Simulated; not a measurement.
# TePtSe monolayer, Janus: from the cell to its phonons

Aim: the vibrations of TePtSe monolayer, Janus, their spectra, and whether the structure is stable.

Main program and level: unnamed code; DFT PBEsol, scalar-relativistic, plane waves, PAW.

### Step 1. The structure

The cell holds 3 atoms: 1 Pt, 1 Se and 1 Te. Its edges and angles: a = 3.650 Å, b = 3.650 Å, c = 20.000 Å, α = 90.0°, β = 90.0°, γ = 120.0°. Vacuum lies along c.

### Step 2. Rough relaxation

A rough relaxation comes first, because large forces or stress need no tight tolerances yet.

The program solves this slab on a cell height of its own, 30.0 Å, in place of the one typed.

input.yaml reads:

```yaml
crystal:
  lattice:
    - [3.65, 0.0, 0.0]
    - [-1.825, 3.16099, 0.0]
    - [0.0, 0.0, 20.0]
  atoms:
    - { symbol: Pt, position: [0.0, 0.0, 0.5] }
    - { symbol: Se, position: [0.333333, 0.666667, 0.575] }
    - { symbol: Te, position: [0.666667, 0.333333, 0.42] }
  periodic: [true, true, false]
kpoints:
  mp_grid: { grid: [6, 6, 1] }
hamiltonian:
  xc: pbesol
scf:
  occupations: { method: gaussian, width: 0.1 }
output:
  forces: true
  stress: true
  eigenvalues: true
relax:
  adjacent_minimum: "off"
  f_tol: 0.05
  max_steps: 80
  cell: { stress_2d_tol: 0.02 }
```

Launch:

```sh
$ dft run input.yaml --threads 8 --pin off --max-ram 14336MiB --backend cpu --events-out ev --progress --plain --runs-dir out
```

Numbers of over 12 decimals in the logs are rounded to 6 here.

The log of the run:

```text
[...]
F+E_penalty+E_count = -24710.47716073 eV   max|allowed force component| = 9.727e-3 eV/Å   (the final SCF, on the basis selected at the relaxed cell)
  cell:  # Å, volume = 383.9236 Å³
    - [3.844116, 0, 0]
    - [-1.922058, 3.329102, 0]
    - [0, 0, 30.0]
  atoms:
    - { symbol: Pt, position: [0, 0, 0.333607] }
    - { symbol: Se, position: [0.333333, 0.666667, 0.375935] }
    - { symbol: Te, position: [0.666667, 0.333333, 0.287124] }
[key lines of the parts left out:]
SCF converged after 10 iterations
Free energy (F): -24710.477161 eV
Fermi energy:    -4.746821 eV
P = ½ c Tr σ = 0.0051 N/m
```

The job ended after 9.8 s (8 threads of Arm Neoverse V1, shared host; peak memory 0.86 GiB).

The steps of the relaxation:

```
step  energy less that of the first step (eV)  largest force component (eV/Å)  volume (Å³)
   1                                   0.0000                          1.2745       346.13
   2                                  -0.1681                          0.6955       356.31
   3                                  -0.2877                          0.1088       374.82
   4                                  -0.2976                          0.0486       383.32
   5                                  -0.2977                          0.0099       383.92
  6*                                  -0.2993                          0.0097       383.92
```

Relaxation steps marked * repeat the geometry before them on a plane-wave basis chosen anew for their cell, so energy and pressure can jump there.

Forces are held to the 6 operations that the run works with; a distortion that breaks them can't arise in this run.

```
cell as run  before  after  change
      a (Å)   3.650  3.844  +5.3 %
      b (Å)   3.650  3.844  +5.3 %
```

The atoms that moved most (Å, along periodic axes as changes of fractional coordinates times the final cell, across vacuum about the mean position):

```
atom     dx     dy      dz  length
 Se2  0.000  0.000  -0.222   0.222
 Te3  0.000  0.000   0.214   0.214
 Pt1  0.000  0.000   0.008   0.008
```

The relaxed structure:

```xyz
3
Lattice="3.8441 0.0000 0.0000 -1.9221 3.3291 0.0000 0.0000 0.0000 30.0000" Properties=species:S:1:pos:R:3
Pt    0.0000    0.0000   10.0082
Se    0.0000    2.2194   11.2781
Te    1.9221    1.1097    8.6137
```

A gap read on the k-mesh alone can miss the band edges.

Numbers from this step:

| Quantity | Value |
| --- | --- |
| gap on the k-mesh | 1.037 eV |
| direct gap on mesh | 1.481 eV |
| area per atom | 4.266 Å² |

The relaxation ends with a largest force component of 0.0097 eV/Å.

### Step 3. Relaxation

Harmonic phonons are second derivatives at a point where the forces vanish, and they are wanted at zero stress, so atoms and cell are relaxed first.

input.yaml reads:

```yaml
crystal:
  lattice:
    - [3.8441157524, 0.0, 0.0]
    - [-1.9220578762, 3.3291018967, 0.0]
    - [0.0, 0.0, 30.0]
  atoms:
    - { symbol: Pt, position: [0.0, 0.0, 0.3336071935] }
    - { symbol: Se, position: [0.3333333333, 0.6666666667, 0.3759354422] }
    - { symbol: Te, position: [0.6666666667, 0.3333333333, 0.2871240309] }
  periodic: [true, true, false]
kpoints:
  mp_grid: { grid: [9, 9, 1] }
hamiltonian:
  xc: pbesol
scf:
  occupations: { method: gaussian, width: 0.02 }
output:
  forces: true
  stress: true
  eigenvalues: true
  write_density: true
  write_potential: true
  elf: true
  volumetric_format: npy
relax:
  adjacent_minimum: "off"
  f_tol: 0.005
  max_steps: 80
  cell: { stress_2d_tol: 0.02 }
```

The log of the run:

```text
[...]
Crystal: 3 atoms, lattice volume = 383.924 Å³
Basis set: ecut = 420 eV, 7493 PW (Γ), exchange–correlation on 54×54×432 points (8 copies of the dense FFT grid, shifted against one another)
Bands: 30, of which v1, the nominal top of the filled ones, is band 25 counted from 1 (24 counted from 0)
Symmetry: 6 space group operations
[...]
k-points: 12 of 81 (time reversal used)
[...]
SCF iter   1: F=—  HF=-24710.486505 eV  |F-HF|=—  |Δ(HF+E_count)|=         —  Δρ=2.00e-3  dr2=2.59e-2  ethr=1.77e-3  ⟨swp⟩=16.2  Hψ=2702  notcnv=0
[...]
SCF iter   9: F=-24710.480783 eV  HF=-24710.480783 eV  |F-HF|=1.40e-8  |Δ(HF+E_count)|=   4.44e-8  Δρ=8.69e-7  dr2=4.07e-9  ethr=1.25e-10  ⟨swp⟩=11.3  Hψ=2835  notcnv=0
SCF 1 converged in 9 iterations: F = -24710.480783 eV  dr2 = 4.07e-9
[...]
relax step   1: F+E_penalty+E_count = -24710.48078255 eV  Δ(F+E_penalty+E_count) = +0.000e0 eV  max|allowed force component| = 1.728e-2 eV/Å  Δτ_max = 0.0000 Å  P = -0.034 N/m  Ω = 383.924 Å³  fix = [c, alpha, beta]  reactions: c -0.000 N/m  (9 SCF iters, dr2 threshold 1.00e-7 eV, accepted)
Crystal: 3 atoms, lattice volume = 383.149 Å³
[...]
SCF iter   7: F=-24710.480781 eV  HF=-24710.480781 eV  |F-HF|=9.79e-10  |Δ(HF+E_count)|=   2.69e-8  Δρ=6.77e-7  dr2=4.03e-9  ethr=3.73e-11  ⟨swp⟩=17.2  Hψ=3279  notcnv=0
SCF 2 converged in 7 iterations: F = -24710.480781 eV  dr2 = 4.03e-9
relax step   2: F+E_penalty+E_count = -24710.48078117 eV  Δ(F+E_penalty+E_count) = +1.385e-6 eV  max|allowed force component| = 3.905e-2 eV/Å  Δτ_max = 0.0070 Å  P = -0.095 N/m  Ω = 383.149 Å³  energy of the carried Pulay correction = +3.177e-5 eV  fix = [c, alpha, beta]  (7 SCF iters, dr2 threshold 1.87e-8 eV, rejected (line search))
Crystal: 3 atoms, lattice volume = 383.358 Å³
[...]
SCF iter  10: F=-24710.480888 eV  HF=-24710.480888 eV  |F-HF|=7.28e-12  |Δ(HF+E_count)|=  1.46e-11  Δρ=1.07e-8  dr2=8.56e-13  ethr=1.00e-12  ⟨swp⟩=10.5  Hψ=2234  notcnv=0
SCF 3 converged in 10 iterations: F = -24710.480888 eV  dr2 = 8.56e-13
relax step   3: F+E_penalty+E_count = -24710.48088803 eV  Δ(F+E_penalty+E_count) = -1.055e-4 eV  max|allowed force component| = 3.405e-3 eV/Å  Δτ_max = 0.0034 Å  P = -0.025 N/m  Ω = 383.358 Å³  energy of the carried Pulay correction = +2.317e-5 eV  fix = [c, alpha, beta]  reactions: c -0.000 N/m  (10 SCF iters, accepted)
[...]
relax step   4: F+E_penalty+E_count = -24710.48089570 eV  Δ(F+E_penalty+E_count) = -7.672e-6 eV  max|allowed force component| = 2.026e-3 eV/Å  Δτ_max = 0.0002 Å  P = -0.009 N/m  Ω = 383.247 Å³  energy of the carried Pulay correction = +2.775e-5 eV  fix = [c, alpha, beta]  reactions: c -0.000 N/m  (6 SCF iters, dr2 threshold 9.89e-10 eV, accepted)
[...]
SCF iter   1: F=—  HF=-24710.480770 eV  |F-HF|=—  |Δ(HF+E_count)|=         —  Δρ=2.22e-6  dr2=1.94e-8  ethr=1.28e-6  ⟨swp⟩=6.8  Hψ=4016  notcnv=0
eigensolver tolerance schedule: the retry pair's looser diagonalisation over-reported the residual by 33144.72 of it (diagonalisation noise at an unbounded share of the residual, at the tolerance the schedule requests for it); recorded, not acted on — ethr = c·dr2/N_el stays at c = 1.0e-1
SCF iter   2: F=—  HF=-24710.480869 eV  |F-HF|=—  |Δ(HF+E_count)|=   1.00e-4  Δρ=3.15e-6  dr2=7.11e-8  ethr=3.87e-11  ⟨swp⟩=6.0  Hψ=1300  notcnv=0
[...]
SCF iter   8: F=-24710.480869 eV  HF=-24710.480869 eV  |F-HF|=9.09e-11  |Δ(HF+E_count)|=  6.55e-11  Δρ=7.39e-9  dr2=1.91e-13  ethr=1.00e-12  ⟨swp⟩=11.9  Hψ=2168  notcnv=0
SCF 5 converged in 8 iterations: F = -24710.480869 eV  dr2 = 1.91e-13
relax step   5: F+E_penalty+E_count = -24710.48086949 eV  Δ(F+E_penalty+E_count) = +2.621e-5 eV  max|allowed force component| = 2.018e-3 eV/Å  Δτ_max = 0.0000 Å  P = -0.008 N/m  Ω = 383.247 Å³  fix = [c, alpha, beta]  reactions: c -0.000 N/m  stress off target by 8.49e-3 N/m on what of the cell is left free  SCF on the basis re-selected at this cell (its energy is not comparable with the rows above)  (8 SCF iters)
basis re-selected at this cell: Δ(F+E_penalty+E_count) = +2.621e-5 eV, ΔP = +0.000 N/m vs the last step (what re-selecting the basis moved, of the pressure what is left beyond the Pulay correction that the steps carried, after the strain that the cell walked since its last selection, with what the two solves' SCF thresholds leave and, on support functions, any second-order correction that the steps lacked; it is no m [...]
WARN: The output density's exchange-correlation potential varies sharply where the density is thin. Do not read a vacuum level from v_tot or v_xc, or from such a field of the output density. On a cell that repeats whose density bears no net charge and no dipole along the vacuum's axis use v_es (v_loc + v_h of the components); under efield.dipole_correction with no amplitude use v_es + v_field, which holds any externa [...]
SCF converged after 8 iterations
Free energy (F): -24710.480869 eV
[...]
Internal energy: -24710.480869 eV  (E = F + TS)
E sigma→0 (E₀):  -24710.480869 eV
Fermi energy:    -4.731191 eV
[...]
--- Forces (eV/Å), atoms counted from 1 ---
  atom   1  Pt     0.00000000    -0.00000000     0.00103548
  atom   2  Se     0.00000000    -0.00000000    -0.00201807
  atom   3  Te    -0.00000000     0.00000000     0.00098261
  max |Σ_I F_I| component: 1.50e-8 eV/Å
--- 2D stress c σ (N/m, compression-positive) ---
       -0.008492      -0.000000      -0.000000
       -0.000000      -0.008492      -0.000000
       -0.000000      -0.000000      -0.000000
  P = ½ c Tr σ = -0.0085 N/m
--- Band table (eV; the first three rows and the last of 12) ---
  k-point 0: bands = [... 21 lower, -6.9554, -5.8394, -5.2433, -5.2433, -2.4362, -2.4362, -1.3502 (-1.3503°), -0.3730, ... 1 higher]
  k-point 1: bands = [... 21 lower, -7.2186, -5.7506, -5.4361, -5.3098, -3.3217, -2.6477, -0.9471 (-0.9478°), -0.0473, ... 1 higher]
  k-point 2: bands = [... 21 lower, -7.7123, -6.0684, -5.6657, -5.4488, -4.2166, -2.8799, -0.3553 (-0.3557°), -0.2659, ... 1 higher]
  k-point 11: bands = [... 21 lower, -8.2709, -7.5974, -6.7079, -6.5285, -4.2191, -3.4371, -0.1432, 1.6205, ... 1 higher]
  ° read free of the cell's end (the report's vacuum.weakly_bound_levels)
--- Relaxed structure (4 steps of the walk, 3 accepted, 1 SCFs on fresh bases) ---
[...]
cell:  # Å, volume = 383.2470 Å³
    - [3.840727, 0.0, 0]
    - [-1.920363, 3.326167, 0]
    - [0, 0, 30.0]
  atoms:
    - { symbol: Pt, position: [0, 0, 0.333609] }
    - { symbol: Se, position: [0.333333, 0.666667, 0.376053] }
    - { symbol: Te, position: [0.666667, 0.333333, 0.287005] }
```

Run time: 15 s. Hardware: 8 threads; peak memory 1 GiB; 1.8 min of CPU time.

Little changed from the start: no atom moved by 0.005 Å and no cell edge by 0.1 %.

This step gave:

```yaml
gap_on_the_k_mesh: 1.024 eV
direct_gap_on_mesh: 1.232 eV
area_per_atom: 4.258 Å²
```

Electrostatic potential energy in the ac plane at fractional y = 0.000, with atoms of Pt within 0.2 Å of it. With pseudopotentials it is smooth inside the atoms' cores, unlike the true potential.

Values in eV, 24 rows by 14 columns, each cell a mean:
```
  0   0   0   0   0   0   0   0   0   0   0   0   0   0
  0   0   0   0   0   0   0   0   0   0   0   0   0   0
  0   0   0   0   0   0   0   0   0   0   0   0   0   0
  0   0   0   0   0   0   0   0   0   0   0   0   0   0
  0   0   0   0   0   0   0   0   0   0   0   0   0   0
  0   0   0   0   0   0   0   0   0   0   0   0   0   0
  0   0   0   0   0   0   0   0   0   0   0   0   0   0
  0   0   0   0   0   0   0   0   0   0   0   0   0   0
  0   0   0   0   0   0   0   0   0   0   0   0   0   0
  0   0   0   0   0   0   0   0   0   0   0   0   0   0
  0   0   0   0   0   0   0   0   0   0   0   0   0   0
  0   0   0   0   0   0   0   0   0   0   0   0   0   0
  0   0   0   0   0   0   0   0   0   0   0   0   0   0
  0   0   0   0   0   0   0   0   0   0   0   0   0   0
 -2  -2  -1  -2  -2  -4  -5  -5  -5  -3  -2  -2  -1  -2
-14 -14 -13 -11  -7  -5  -4  -5  -4  -5  -9 -12 -13 -14
-13 -12 -11 -10  -7  -7  -8  -8  -7  -7  -8 -10 -12 -12
 -2  -2  -2  -3  -4  -6  -8  -9  -8  -5  -4  -2  -2  -2
 -1  -1  -1  -1  -1  -1  -1  -1  -1  -1  -1  -1  -1  -1
  0   0   0   0   0   0   0   0   0   0   0   0   0   0
  0   0   0   0   0   0   0   0   0   0   0   0   0   0
  0   0   0   0   0   0   0   0   0   0   0   0   0   0
  0   0   0   0   0   0   0   0   0   0   0   0   0   0
  0   0   0   0   0   0   0   0   0   0   0   0   0   0
```
Columns run along a (3.8 Å; values clipped at the 3rd and 97th percentile), rows up along c (30.0 Å). Atoms in or near the plane, at fractional coordinates: Pt at (0.00, 0.33).

ELF in the ac plane at fractional y = 0.000, with atoms of Pt within 0.2 Å of it. It is the smooth field of the valence electrons, not physical close to the nuclei.

Values, 24 rows by 14 columns, each cell a mean:
```
0.00 0.00 0.00 0.00 0.00 0.00 0.00 0.00 0.00 0.00 0.00 0.00 0.00 0.00
0.00 0.00 0.00 0.00 0.00 0.00 0.00 0.00 0.00 0.00 0.00 0.00 0.00 0.00
0.00 0.00 0.00 0.00 0.00 0.00 0.00 0.00 0.00 0.00 0.00 0.00 0.00 0.00
0.00 0.00 0.00 0.00 0.00 0.00 0.00 0.00 0.00 0.00 0.00 0.00 0.00 0.00
0.00 0.00 0.00 0.00 0.00 0.00 0.00 0.00 0.00 0.00 0.00 0.00 0.00 0.00
0.00 0.00 0.00 0.00 0.00 0.00 0.00 0.00 0.00 0.00 0.00 0.00 0.00 0.00
0.00 0.00 0.00 0.00 0.00 0.00 0.00 0.00 0.00 0.00 0.00 0.00 0.00 0.00
0.00 0.00 0.00 0.00 0.00 0.00 0.00 0.00 0.00 0.00 0.00 0.00 0.00 0.00
0.00 0.00 0.00 0.00 0.00 0.00 0.00 0.00 0.00 0.00 0.00 0.00 0.00 0.00
0.00 0.00 0.00 0.00 0.00 0.00 0.00 0.00 0.00 0.00 0.00 0.00 0.00 0.00
0.00 0.00 0.00 0.00 0.00 0.00 0.00 0.00 0.00 0.00 0.00 0.00 0.00 0.00
0.00 0.00 0.00 0.00 0.00 0.00 0.00 0.00 0.00 0.00 0.00 0.00 0.00 0.00
0.00 0.00 0.00 0.00 0.00 0.01 0.01 0.02 0.01 0.01 0.00 0.00 0.00 0.00
0.00 0.01 0.01 0.04 0.10 0.19 0.26 0.29 0.25 0.16 0.08 0.03 0.01 0.01
0.15 0.14 0.15 0.23 0.39 0.55 0.62 0.64 0.61 0.50 0.34 0.20 0.14 0.14
0.60 0.56 0.45 0.34 0.33 0.36 0.36 0.35 0.36 0.35 0.32 0.37 0.49 0.57
0.53 0.49 0.40 0.36 0.40 0.42 0.39 0.37 0.40 0.42 0.38 0.37 0.43 0.50
0.11 0.12 0.17 0.29 0.46 0.58 0.61 0.62 0.61 0.55 0.42 0.25 0.15 0.12
0.01 0.01 0.02 0.07 0.16 0.29 0.37 0.40 0.36 0.25 0.13 0.05 0.02 0.01
0.00 0.00 0.00 0.00 0.01 0.02 0.02 0.03 0.02 0.01 0.01 0.00 0.00 0.00
0.00 0.00 0.00 0.00 0.00 0.00 0.00 0.00 0.00 0.00 0.00 0.00 0.00 0.00
0.00 0.00 0.00 0.00 0.00 0.00 0.00 0.00 0.00 0.00 0.00 0.00 0.00 0.00
0.00 0.00 0.00 0.00 0.00 0.00 0.00 0.00 0.00 0.00 0.00 0.00 0.00 0.00
0.00 0.00 0.00 0.00 0.00 0.00 0.00 0.00 0.00 0.00 0.00 0.00 0.00 0.00
```
Columns run along a (3.8 Å), rows up along c (30.0 Å). Atoms in or near the plane, at fractional coordinates: Pt at (0.00, 0.33).

Valence density in the ac plane at fractional y = 0.000, with atoms of Pt within 0.2 Å of it. It is the smooth field of the valence electrons, not physical close to the nuclei.

Ten steps, logarithmic in the rise over the least value, from '0' (0.00 × 1e0 e/Å³) to '9' (6.44 × 1e0 e/Å³), each cell a mean:
```
00000000000000
00000000000000
00000000000000
00000000000000
00000000000000
00000000000000
00000000000000
00000000000000
00000000000000
00000000000000
00000000000000
00000000000000
00000000000000
00000000000000
22122233322212
99864333334689
98754333334578
11122333322211
00000000000000
00000000000000
00000000000000
00000000000000
00000000000000
00000000000000
```
Columns run along a (3.8 Å), rows up along c (30.0 Å). Atoms in or near the plane, at fractional coordinates: Pt at (0.00, 0.33).

### Step 4. Relaxing to small forces for the phonons

Phonons need a cell at rest on their own settings, so the relaxation is repeated with tight tolerances on forces and stress on the k mesh and occupations of the first response run.

input.yaml, the sections that differ from step 3:

```yaml
crystal:
  lattice:
    - [3.8407267876, 0.0, 0.0]
    - [-1.9203633938, 3.326166967, 0.0]
    - [0.0, 0.0, 30.0]
  atoms:
    - { symbol: Pt, position: [0.0, 0.0, 0.3336093969] }
    - { symbol: Se, position: [0.3333333333, 0.6666666667, 0.376052703] }
    - { symbol: Te, position: [0.6666666667, 0.3333333333, 0.2870045667] }
  periodic: [true, true, false]
scf:
  occupations: { method: fixed }
relax:
  adjacent_minimum: "off"
  f_tol: 0.001
  max_steps: 60
  cell: { stress_2d_tol: 0.002 }
# kpoints, hamiltonian, output: as in step 3
```

The log of the run:

```text
[...]
Crystal: 3 atoms, lattice volume = 383.247 Å³
Basis set: ecut = 420 eV, 7493 PW (Γ), exchange–correlation on 54×54×432 points (8 copies of the dense FFT grid, shifted against one another)
Bands: 30, of which v1, the nominal top of the filled ones, is band 25 counted from 1 (24 counted from 0)
Symmetry: 6 space group operations
[...]
k-points: 12 of 81 (time reversal used)
[...]
° read free of the cell's end (the report's vacuum.weakly_bound_levels)
--- Relaxed structure (3 steps of the walk, 2 accepted, 1 SCFs on fresh bases) ---
[...]
cell:  # Å, volume = 383.2201 Å³
    - [3.840592, 0, 0]
    - [-1.920296, 3.326050, 0]
    - [0, 0, 30.0]
  atoms:
    - { symbol: Pt, position: [0, 0, 0.333611] }
    - { symbol: Se, position: [0.333333, 0.666667, 0.376050] }
    - { symbol: Te, position: [0.666667, 0.333333, 0.287006] }
[key lines of the parts left out:]
SCF converged after 11 iterations
Free energy (F): -24710.480870 eV
Fermi energy:    -5.243144 eV
P = ½ c Tr σ = -0.0015 N/m
```

Wall time 13 s (8 threads); peak memory 1 GiB; 94 s of CPU time.

Little changed from the start: no atom moved by 0.005 Å and no cell edge by 0.1 %.

ELF in the ac plane at fractional y = 0.000, with atoms of Pt within 0.2 Å of it. It is the smooth field of the valence electrons, not physical close to the nuclei.

Values, 24 rows by 14 columns, each cell a mean:
```
0.00 0.00 0.00 0.00 0.00 0.00 0.00 0.00 0.00 0.00 0.00 0.00 0.00 0.00
0.00 0.00 0.00 0.00 0.00 0.00 0.00 0.00 0.00 0.00 0.00 0.00 0.00 0.00
0.00 0.00 0.00 0.00 0.00 0.00 0.00 0.00 0.00 0.00 0.00 0.00 0.00 0.00
0.00 0.00 0.00 0.00 0.00 0.00 0.00 0.00 0.00 0.00 0.00 0.00 0.00 0.00
0.00 0.00 0.00 0.00 0.00 0.00 0.00 0.00 0.00 0.00 0.00 0.00 0.00 0.00
0.00 0.00 0.00 0.00 0.00 0.00 0.00 0.00 0.00 0.00 0.00 0.00 0.00 0.00
0.00 0.00 0.00 0.00 0.00 0.00 0.00 0.00 0.00 0.00 0.00 0.00 0.00 0.00
0.00 0.00 0.00 0.00 0.00 0.00 0.00 0.00 0.00 0.00 0.00 0.00 0.00 0.00
0.00 0.00 0.00 0.00 0.00 0.00 0.00 0.00 0.00 0.00 0.00 0.00 0.00 0.00
0.00 0.00 0.00 0.00 0.00 0.00 0.00 0.00 0.00 0.00 0.00 0.00 0.00 0.00
0.00 0.00 0.00 0.00 0.00 0.00 0.00 0.00 0.00 0.00 0.00 0.00 0.00 0.00
0.00 0.00 0.00 0.00 0.00 0.00 0.00 0.00 0.00 0.00 0.00 0.00 0.00 0.00
0.00 0.00 0.00 0.00 0.00 0.01 0.01 0.02 0.01 0.01 0.00 0.00 0.00 0.00
0.00 0.01 0.01 0.04 0.10 0.19 0.26 0.29 0.25 0.16 0.08 0.03 0.01 0.01
0.15 0.14 0.15 0.23 0.39 0.55 0.62 0.64 0.61 0.50 0.34 0.20 0.14 0.14
0.60 0.56 0.45 0.34 0.33 0.36 0.36 0.35 0.36 0.35 0.32 0.37 0.49 0.57
0.53 0.49 0.40 0.36 0.40 0.42 0.39 0.37 0.40 0.42 0.38 0.37 0.43 0.50
0.11 0.12 0.17 0.29 0.46 0.58 0.61 0.62 0.61 0.55 0.42 0.25 0.15 0.12
0.01 0.01 0.02 0.07 0.16 0.29 0.37 0.40 0.36 0.25 0.13 0.05 0.02 0.01
0.00 0.00 0.00 0.00 0.01 0.02 0.02 0.03 0.02 0.01 0.01 0.00 0.00 0.00
0.00 0.00 0.00 0.00 0.00 0.00 0.00 0.00 0.00 0.00 0.00 0.00 0.00 0.00
0.00 0.00 0.00 0.00 0.00 0.00 0.00 0.00 0.00 0.00 0.00 0.00 0.00 0.00
0.00 0.00 0.00 0.00 0.00 0.00 0.00 0.00 0.00 0.00 0.00 0.00 0.00 0.00
0.00 0.00 0.00 0.00 0.00 0.00 0.00 0.00 0.00 0.00 0.00 0.00 0.00 0.00
```
Columns run along a (3.8 Å), rows up along c (30.0 Å). Atoms in or near the plane, at fractional coordinates: Pt at (0.00, 0.33).

Valence density in the ac plane at fractional y = 0.000, with atoms of Pt within 0.2 Å of it. It is the smooth field of the valence electrons, not physical close to the nuclei.

Ten steps, logarithmic in the rise over the least value, from '0' (0.00 × 1e0 e/Å³) to '9' (6.44 × 1e0 e/Å³), each cell a mean:
```
00000000000000
00000000000000
00000000000000
00000000000000
00000000000000
00000000000000
00000000000000
00000000000000
00000000000000
00000000000000
00000000000000
00000000000000
00000000000000
00000000000000
22122233322212
99864333334689
98754333334578
11122333322211
00000000000000
00000000000000
00000000000000
00000000000000
00000000000000
00000000000000
```
Columns run along a (3.8 Å), rows up along c (30.0 Å). Atoms in or near the plane, at fractional coordinates: Pt at (0.00, 0.33).

Electrostatic potential energy in the ac plane at fractional y = 0.000, with atoms of Pt within 0.2 Å of it. With pseudopotentials it is smooth inside the atoms' cores, unlike the true potential.

Ten even steps from '0' (-14 eV) to '9' (0 eV), each cell a mean:
```
99999999999999
99999999999999
99999999999999
99999999999999
99999999999999
99999999999999
99999999999999
99999999999999
99999999999999
99999999999999
99999999999999
99999999999999
99999999999999
99999999999999
88888766678888
00014666663100
01124544454211
88876543457888
99999999999999
99999999999999
99999999999999
99999999999999
99999999999999
99999999999999
```
Columns run along a (3.8 Å; values clipped at the 3rd and 97th percentile), rows up along c (30.0 Å). Atoms in or near the plane, at fractional coordinates: Pt at (0.00, 0.33).

The largest force component left is 0.19 meV/Å, within the tolerances set.

[end of part 1 of 3]

[Logs are printed without paths, hosts, clocks, repeated set-up lines and the standing remarks that a program may print on its own settings, such as how far it seeks lower states.]

[Hosts, paths, dates, database ids (printed as entryN), source tags and the programs' standing remarks are cut or masked in the printed files.]
